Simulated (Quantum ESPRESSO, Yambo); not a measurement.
An input for Yambo 5.3.0 (WSeS (2H monolayer (Janus))):

```
HF_and_locXC
gw0
dyson
ppa
em1d
rim_cut
rim_w
RandQpts= 3000000
RandGvec= 100 RL
CUTGeo= "slab z"
RandGvecW= 9 RL
EXXRLvcs= 104 Ry
VXCRLvcs= 416 Ry
Chimod= "HARTREE"
% BndsRnXp
 1 | 80 |
%
NGsBlkXp= 8 Ry
% LongDrXp
 1 | 1 | 0 |
%
% GbndRnge
 1 | 80 |
%
DysSolver= "n"
ExtendOut
PPAPntXp= 27.21138 eV
% QPkrange
 12 | 12 | 21 | 24 |
 1 | 1 | 21 | 24 |
%
```

```sh
OMP_NUM_THREADS=1 mpirun -n 8 yambo -F gw1.in -J gw1 -C gw1 > gw1.log
```

The stored states that it reads are on a 9×9×1 mesh. The cell holds 3 atoms: 1 W, 1 S and 1 Se. Its edges and angles: a = 3.253 Å, b = 3.253 Å, c = 16.000 Å, α = 90.0°, β = 90.0°, γ = 120.0°. Vacuum lies along c.

**Question.** Estimate wall time and host memory on 8 MPI ranks of Arm Neoverse V2, shared host.

It took 5.1 min; on shared hardware allow 2.6 min to 10 min. Peak host memory was 8.9 GiB.

The screening grows as filled bands × empty bands × pairs of k points, times the square of the screening basis for the matrix.

[Paths, hosts, dates, memory and timing lines, banners, echoed tables and standing remarks are left out of the program output.]

[Logs are printed without paths, hosts, clocks, repeated set-up lines and the standing remarks that a program may print on its own settings, such as how far it seeks lower states.]

[Runs of the session that timed out or met a known fault of the program may be left out.]

[Hosts, paths, dates, database ids (printed as entryN), source tags and the programs' standing remarks are cut or masked in the printed files.]

[This study's Quantum ESPRESSO runs used version 7.5.]
